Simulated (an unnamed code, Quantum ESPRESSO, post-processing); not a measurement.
# Cl-GaAs-Cl chair, 1 layer in a field-effect set-up, part 4 of 8

How rigid are the bands of Cl-GaAs-Cl chair, 1 layer under field-effect doping?

Quantum ESPRESSO 7.5; plane-wave DFT, PBE, GBRV ultrasoft pseudopotentials; geometry by the unnamed code with PAW datasets.

So far. Step 3 (Self-consistent run: neutral sheet, no gate): The run needed 18 iterations to bring the estimated error under 1e-07 Ry. Step 6 (Band structure: neutral sheet, no gate): Along this path the valence top lies at Γ and the conduction bottom at Γ.

### Step 7. Ground state: charge -0.0548 e against a gate

gate = .true. adds a charged plate at zgate that balances tot_charge; a barrier (block_1 to block_2, block_height) keeps the electrons off it, and dipfield leaves the far side free of field. Negative tot_charge adds electrons. The total energies that the log prints beside a gate are not used here.

File g1.in:

```
&control
  prefix = 'g1'
  outdir = './out'
  pseudo_dir = './pseudo'
  calculation = 'scf'
  tprnfor = .true.
  tefield = .true.
  dipfield = .true.
  gate = .true.
/
&system
  ibrav = 0
  nat = 4
  ntyp = 3
  ecutwfc = 40
  ecutrho = 200
  occupations = 'smearing'
  smearing = 'fd'
  degauss = 0.004
  edir = 3
  emaxpos = 0.200818
  eopreg = 0.01
  eamp = 0.0
  zgate = 0.212818
  block = .true.
  block_1 = 0.139432
  block_2 = 0.286204
  block_height = 2.0
  tot_charge = -0.0548
  nbnd = 25
/
&electrons
  conv_thr = 1e-07
  mixing_beta = 0.4
  electron_maxstep = 120
  mixing_mode = 'local-TF'
  startingpot = 'file'
/
ATOMIC_SPECIES
  Cl  35.4500  cl_pbe_v1.4.uspp.F.UPF
  As  74.9216  as_pbe_v1.uspp.F.UPF
  Ga  69.7230  ga_pbe_v1.4.uspp.F.UPF
CELL_PARAMETERS angstrom
  4.18528621399093 0.00000000000000 0.00000000000000
  -2.09264310699547 3.62456418342494 0.00000000000000
  0.00000000000000 0.00000000000000 27.25333333330000
ATOMIC_POSITIONS crystal
  Cl  0.666666666667 0.333333333333 0.406215306422
  As  0.666666666667 0.333333333333 0.486689393581
  Ga  0.333333333333 0.666666666667 0.513320543030
  Cl  0.333333333333 0.666666666667 0.592673974167
K_POINTS automatic
  12 12 1 0 0 0
```

The run is started by

```sh
$ cp -r out/g0.save out/g1.save
$ OMP_NUM_THREADS=1 mpirun -n 4 pw.x -nk 4 -in g1.in > g1.out
```

The log of the run:

```text
[banner, memory and clock lines left out]
Program PWSCF v.7.5 starts
[citation notice left out]

[...]
Message from routine setup:
[...]
bravais-lattice index     =            0
     lattice parameter (alat)  =       7.9090  a.u.
     unit-cell volume          =    2789.9549 (a.u.)^3
     number of atoms/cell      =            4
     number of atomic types    =            3
     number of electrons       =        38.05
     number of Kohn-Sham states=           25
     kinetic-energy cutoff     =      40.0000  Ry
     charge density cutoff     =     200.0000  Ry
     scf convergence threshold =      1.0E-07
     mixing beta               =       0.4000
     number of iterations used =            8  local-TF  mixing
     Exchange-correlation=  SLA  PW   PBX  PBC
                           (   1   4   3   4   0   0   0)

[...]
PseudoPot. # 1 for Cl read from file:
     ./pseudo/cl_pbe_v1.4.uspp.F.UPF
     Pseudo is Ultrasoft + core correction, Zval =  7.0
     Generated by new atomic code, or converted to UPF format
     Using radial grid of  909 points,  6 beta functions with:
                l(1) =   0
                l(2) =   0
                l(3) =   1
                l(4) =   1
                l(5) =   2
                l(6) =   2
     Q(r) pseudized with  8 coefficients,  rinner =    1.300   1.300   1.300
                                                       1.300   1.300

     PseudoPot. # 2 for As read from file:
     ./pseudo/as_pbe_v1.uspp.F.UPF
     Pseudo is Ultrasoft + core correction, Zval =  5.0
     Generated by new atomic code, or converted to UPF format
     Using radial grid of  875 points,  6 beta functions with:
                l(1) =   0
                l(2) =   0
                l(3) =   1
                l(4) =   1
                l(5) =   2
                l(6) =   2
     Q(r) pseudized with  8 coefficients,  rinner =    1.300   1.300   1.300
                                                       1.300   1.300

     PseudoPot. # 3 for Ga read from file:
     ./pseudo/ga_pbe_v1.4.uspp.F.UPF
     Pseudo is Ultrasoft + core correction, Zval = 19.0
     Generated by new atomic code, or converted to UPF format
     Using radial grid of  871 points,  6 beta functions with:
                l(1) =   0
                l(2) =   0
                l(3) =   1
                l(4) =   1
                l(5) =   2
                l(6) =   2
     Q(r) pseudized with  8 coefficients,  rinner =    1.250   1.250   1.250
                                                       1.250   1.250

     atomic species   valence    mass     pseudopotential
     Cl                7.00    35.45000     Cl( 1.00)
     As                5.00    74.92160     As( 1.00)
     Ga               19.00    69.72300     Ga( 1.00)

      6 Sym. Ops. (no inversion) found

                                    s                        frac. trans.

      isym =  1     identity

 cryst.   s( 1) = (     1          0          0      )
                  (     0          1          0      )
                  (     0          0          1      )

 cart.    s( 1) = (  1.0000000  0.0000000  0.0000000 )
                  (  0.0000000  1.0000000  0.0000000 )
                  (  0.0000000  0.0000000  1.0000000 )

      isym =  2     120 deg rotation - cryst. axis [0,0,1]

 cryst.   s( 2) = (     0          1          0      )
                  (    -1         -1          0      )
                  (     0          0          1      )

 cart.    s( 2) = ( -0.5000000 -0.8660254  0.0000000 )
                  (  0.8660254 -0.5000000  0.0000000 )
                  (  0.0000000  0.0000000  1.0000000 )

      isym =  3     120 deg rotation - cryst. axis [0,0,-1]

 cryst.   s( 3) = (    -1         -1          0      )
                  (     1          0          0      )
                  (     0          0          1      )

 cart.    s( 3) = ( -0.5000000  0.8660254  0.0000000 )
                  ( -0.8660254 -0.5000000  0.0000000 )
                  (  0.0000000  0.0000000  1.0000000 )

      isym =  4     inv. 180 deg rotation - cart. axis [1,0,0]

 cryst.   s( 4) = (    -1          0          0      )
                  (     1          1          0      )
                  (     0          0          1      )

 cart.    s( 4) = ( -1.0000000 -0.0000000  0.0000000 )
                  (  0.0000000  1.0000000  0.0000000 )
                  (  0.0000000  0.0000000  1.0000000 )

      isym =  5     inv. 180 deg rotation - cryst. axis [0,1,0]

 cryst.   s( 5) = (     1          1          0      )
                  (     0         -1          0      )
                  (     0          0          1      )

 cart.    s( 5) = (  0.5000000  0.8660254  0.0000000 )
                  (  0.8660254 -0.5000000  0.0000000 )
                  (  0.0000000  0.0000000  1.0000000 )

      isym =  6     inv. 180 deg rotation - cryst. axis [1,1,0]

 cryst.   s( 6) = (     0         -1          0      )
                  (    -1          0          0      )
                  (     0          0          1      )

 cart.    s( 6) = (  0.5000000 -0.8660254  0.0000000 )
                  ( -0.8660254 -0.5000000  0.0000000 )
                  (  0.0000000  0.0000000  1.0000000 )

[...]
number of k points=    19  Fermi-Dirac smearing, width (Ry)=  0.0040
[...]
Dense  grid:   133221 G-vectors     FFT dimensions: (  36,  36, 240)

     Smooth grid:    95271 G-vectors     FFT dimensions: (  32,  32, 216)

[...]
total energy              =    -526.53372954 Ry
     estimated scf accuracy    <       0.00012780 Ry

[...]
iteration # 11     ecut=    40.00 Ry     beta= 0.40
[...]
[...]
------------------
[...]
negative rho (up, down):  2.906E-02 0.000E+00

[...]
Dipole               -0.6515 Ry au,         -1.6559 Debye
[...]
total energy              =    -526.53356464 Ry
     estimated scf accuracy    <       0.00000241 Ry

     iteration # 12     ecut=    40.00 Ry     beta= 0.40
[...]
[...]
------------------
[...]
negative rho (up, down):  2.872E-02 0.000E+00

[...]
Dipole               -0.6549 Ry au,         -1.6645 Debye
[...]
total energy              =    -526.53356122 Ry
     estimated scf accuracy    <       0.00000132 Ry

     iteration # 13     ecut=    40.00 Ry     beta= 0.40
[...]
[...]
------------------
[...]
negative rho (up, down):  2.867E-02 0.000E+00

[...]
Dipole               -0.6553 Ry au,         -1.6657 Debye
[...]
total energy              =    -526.53356069 Ry
     estimated scf accuracy    <       0.00000012 Ry

     iteration # 14     ecut=    40.00 Ry     beta= 0.40
[...]
[...]
------------------
[...]
negative rho (up, down):  2.865E-02 0.000E+00

[...]
Dipole               -0.6555 Ry au,         -1.6662 Debye
[...]
End of self-consistent calculation

          k = 0.0000 0.0000 0.0000 ( 11809 PWs)   bands (ev):

   -97.7597 -97.7597 -97.7301 -19.4572 -18.7682 -18.1651 -18.1651 -18.1002
   -18.1002 -17.4877 -14.8063  -9.3349  -7.0665  -6.5727  -6.5727  -5.3286
    -5.3286  -3.9162  -3.9162  -3.1361  -1.8502   0.7359   0.7359   1.6016
     2.2787

     occupation numbers
     1.0000   1.0000   1.0000   1.0000   1.0000   1.0000   1.0000   1.0000
     1.0000   1.0000   1.0000   1.0000   1.0000   1.0000   1.0000   1.0000
     1.0000   1.0000   1.0000   1.0000   0.0000   0.0000   0.0000   0.0000
     0.0000

          k = 0.0000 0.0962 0.0000 ( 11819 PWs)   bands (ev):

   -97.7597 -97.7597 -97.7301 -19.4500 -18.7660 -18.1671 -18.1635 -18.1007
   -18.1003 -17.4770 -14.7664  -9.3368  -7.1135  -6.6984  -6.5995  -5.4248
    -5.3543  -4.4579  -3.9842  -2.4796  -1.7979   0.6342   0.9458   1.7231
     2.3174

     occupation numbers
     1.0000   1.0000   1.0000   1.0000   1.0000   1.0000   1.0000   1.0000
     1.0000   1.0000   1.0000   1.0000   1.0000   1.0000   1.0000   1.0000
     1.0000   1.0000   1.0000   0.4909   0.0000   0.0000   0.0000   0.0000
     0.0000

[...]
the Fermi energy is    -2.4815 ev

!    total energy              =    -526.53356060 Ry
     estimated scf accuracy    <       0.00000003 Ry
     smearing contrib. (-TS)   =      -0.00023110 Ry
     internal energy E=F+TS    =    -526.53332949 Ry

     The total energy is F=E-TS. E is the sum of the following terms:
     one-electron contribution =   -2276.74424316 Ry
     hartree contribution      =    1140.61937304 Ry
     xc contribution           =     -98.91132071 Ry
     ewald contribution        =     713.55502431 Ry
     electric field correction =       0.00193543 Ry
     gate field correction     =      -5.05409841 Ry

     convergence has been achieved in  14 iterations

     negative rho (up, down):  2.865E-02 0.000E+00

     Forces acting on atoms (cartesian axes, Ry/au):

     atom    1 type  1   force =     0.00000000    0.00000000   -0.01228304
     atom    2 type  2   force =     0.00000000    0.00000000    0.01560169
     atom    3 type  3   force =     0.00000000    0.00000000   -0.00419962
     atom    4 type  1   force =     0.00000000    0.00000000    0.00088097
     The non-local contrib.  to forces
     atom    1 type  1   force =     0.00000000    0.00000000    0.33107734
     atom    2 type  2   force =     0.00000000   -0.00000000    0.42458787
     atom    3 type  3   force =    -0.00000000   -0.00000000   -0.03153441
     atom    4 type  1   force =     0.00000000    0.00000000   -0.27479243
     The ionic contribution  to forces
     atom    1 type  1   force =    -0.00000000    0.00000000  -38.79987821
     atom    2 type  2   force =    -0.00000000    0.00000000   -8.20888700
     atom    3 type  3   force =     0.00000000   -0.00000000    2.92593578
     atom    4 type  1   force =     0.00000000   -0.00000000   44.08282943
     The local contribution  to forces
     atom    1 type  1   force =    -0.00000000    0.00000000   38.36867201
     atom    2 type  2   force =    -0.00000000    0.00000000    7.69859921
     atom    3 type  3   force =     0.00000000   -0.00000000   -3.11027030
     atom    4 type  1   force =     0.00000000   -0.00000000  -43.87537688
     The core correction contribution to forces
     atom    1 type  1   force =     0.00000000   -0.00000000   -0.00800726
     atom    2 type  2   force =     0.00000000   -0.00000000    0.04281853
     atom    3 type  3   force =     0.00000000   -0.00000000    0.00306310
     atom    4 type  1   force =    -0.00000000    0.00000000    0.00555946
     The Hubbard contrib.    to forces
     atom    1 type  1   force =     0.00000000    0.00000000    0.00000000
     atom    2 type  2   force =     0.00000000    0.00000000    0.00000000
     atom    3 type  3   force =     0.00000000    0.00000000    0.00000000
     atom    4 type  1   force =     0.00000000    0.00000000    0.00000000
     The SCF correction term to forces
     atom    1 type  1   force =     0.00000000    0.00000000   -0.00018518
     atom    2 type  2   force =     0.00000000   -0.00000000    0.00007484
     atom    3 type  3   force =    -0.00000003   -0.00000003   -0.00009567
     atom    4 type  1   force =    -0.00000000   -0.00000000   -0.00019335

     Gate contribution to forces:
     atom    1 type  1   force =     0.00000000   -0.00000000    0.05456520
     atom    2 type  2   force =     0.00000000   -0.00000000    0.02874533
     atom    3 type  3   force =     0.00000000   -0.00000000    0.09636797
     atom    4 type  1   force =     0.00000000   -0.00000000    0.02138169

     Total force =     0.020315     Total SCF correction =     0.000294

[...]
```

Read from the output:

```
Fermi energy : -2.482 eV
```

The run needed 14 iterations to bring the estimated error under 1e-07 Ry.

### Step 8. Density by pp.x

File g1.rho.in:

```
&inputpp
  prefix = 'g1'
  outdir = './out'
  filplot = 'g1.rho.dat'
  plot_num = 0
/
```

The run is started by

```sh
$ OMP_NUM_THREADS=1 mpirun -n 4 pp.x -in g1.rho.in > g1.rho.out
```

Read from the output:

- electrons by integration: 38.05 e

The density integrates to 38.055 electrons, as the 38.05 of the input ask.

### Step 9. Potential by pp.x

The potential should show the barrier, the kink at the plate, the step of the dipole correction and a flat far side.

File g1.pot.in:

```
&inputpp
  prefix = 'g1'
  outdir = './out'
  filplot = 'g1.pot.dat'
  plot_num = 11
/
```

The run is started by

```sh
$ OMP_NUM_THREADS=1 mpirun -n 4 pp.x -in g1.pot.in > g1.pot.out
```

The log of the run:

```text
[banner, memory and clock lines left out]
Program POST-PROC v.7.5 starts
[citation notice left out]

[...]
./out/g1.save/

[...]
negative rho (up, down):  2.865E-02 0.000E+00

     Adding external electric field

     Computed dipole along edir(3) :
        Dipole               -0.6555 Ry au,         -1.6662 Debye
        Dipole field         -0.0030 Ry au,

        Potential amp.        0.3011 Ry
        Total length         50.9863 bohr

     Calling punch_plot, plot_num =  11

     Adding external electric field

     Computed dipole along edir(3) :
        Dipole               -0.6555 Ry au,         -1.6662 Debye
        Dipole field         -0.0030 Ry au,

        Potential amp.        0.3011 Ry
        Total length         50.9863 bohr

     Writing data to file  g1.pot.dat
     Message from routine chdens:
     namelist plot not found or invalid, exiting
```

The potential energy, planar mean oscillates, so the rows of the table below give means over windows of 1 Å about each position, cut where the curve ends. Its maxima inside the range that stand out by 2 % of the span (Å: eV): 5.3: 32.8, 7.5: 29.8, 9.7: 3.78, 12.0: 1.69, 13.2: 16.2, 15.2: 2.34. Its minima: 5.8: 28.7, 7.8: 2.81, 11.1: -6.94, 12.6: -1.28, 14.0: -9.41, 16.1: -6.09.

Electrostatic potential energy of an electron, with the sawtooth; zero at the Fermi level. Potential energy, planar mean against z; means over each step:

| z (Å) | potential energy, planar mean (eV) |
| --- | --- |
| 0 | 5.62 |
| 1 | 5.62 |
| 2 | 5.62 |
| 3 | 5.62 |
| 4 | 21.0 |
| 5 | 32.8 |
| 6 | 29.3 |
| 7 | 29.5 |
| 8 | 7.40 |
| 9 | 3.53 |
| 10 | 3.06 |
| 11 | -4.39 |
| 12 | 0.623 |
| 13 | 8.51 |
| 14 | -4.74 |
| 15 | 0.730 |
| 16 | -3.34 |
| 17 | 3.24 |
| 18 | 5.54 |
| 19 | 5.61 |
| 20 | 5.62 |
| 21 | 5.62 |
| 22 | 5.62 |
| 23 | 5.62 |
| 24 | 5.62 |
| 25 | 5.62 |
| 26 | 5.62 |
| 27 | 5.62 |

### Step 10. Induced charge

The planar mean oscillates, so the rows of the table below give means over windows of 1 Å about each position, cut where the curve ends. Its maxima inside the range that stand out by 2 % of the span (Å: e/Å³): 10.3: 0.00258, 11.6: 1.1e-4, 13.2: 0.00169. Its minima: 11.2: -3.3e-4, 12.2: -4.3e-4, 14.2: -4.1e-4.

The planar mean by z; means over each step:

| z (Å) | planar mean (e/Å³) |
| --- | --- |
| 6 | -6.5e-8 |
| 7 | -1.3e-6 |
| 8 | 1.5e-5 |
| 9 | 3.1e-4 |
| 10 | 0.00185 |
| 11 | 6.0e-4 |
| 12 | -1.9e-4 |
| 13 | 0.00120 |
| 14 | -1.7e-5 |
| 15 | -1.1e-4 |
| 16 | -4.1e-5 |
| 17 | -4.2e-6 |
| 18 | 4.5e-6 |
| 19 | 8.1e-7 |
| 20 | 9.1e-8 |

Table of running integral, electrons below z by z:

| z (Å) | running integral, electrons below z (e/Å²) |
| --- | --- |
| 6 | -1.6e-8 |
| 7 | -4.0e-7 |
| 8 | -8.8e-7 |
| 9 | 9.7e-5 |
| 10 | 0.00109 |
| 11 | 0.00285 |
| 12 | 0.00271 |
| 13 | 0.00314 |
| 14 | 0.00392 |
| 15 | 0.00368 |
| 16 | 0.00364 |
| 17 | 0.00360 |
| 18 | 0.00361 |
| 19 | 0.00361 |
| 20 | 0.00361 |
| 21 | 0.00361 |
| 22 | 0.00361 |
| 23 | 0.00361 |
| 24 | 0.00361 |
| 25 | 0.00361 |
| 26 | 0.00361 |
| 27 | 0.00361 |

(Part 4 of 8 ends here.)

[Logs are printed without paths, hosts, clocks, repeated set-up lines and the standing remarks that a program may print on its own settings, such as how far it seeks lower states.]

[Hosts, paths, dates, database ids (printed as entryN), source tags and the programs' standing remarks are cut or masked in the printed files.]

[Maps of the electrostatic potential energy from the unnamed code leave out the sawtooth potential of an applied field or a dipole correction, so their vacuum need not be flat; planar profiles and work functions include it.]
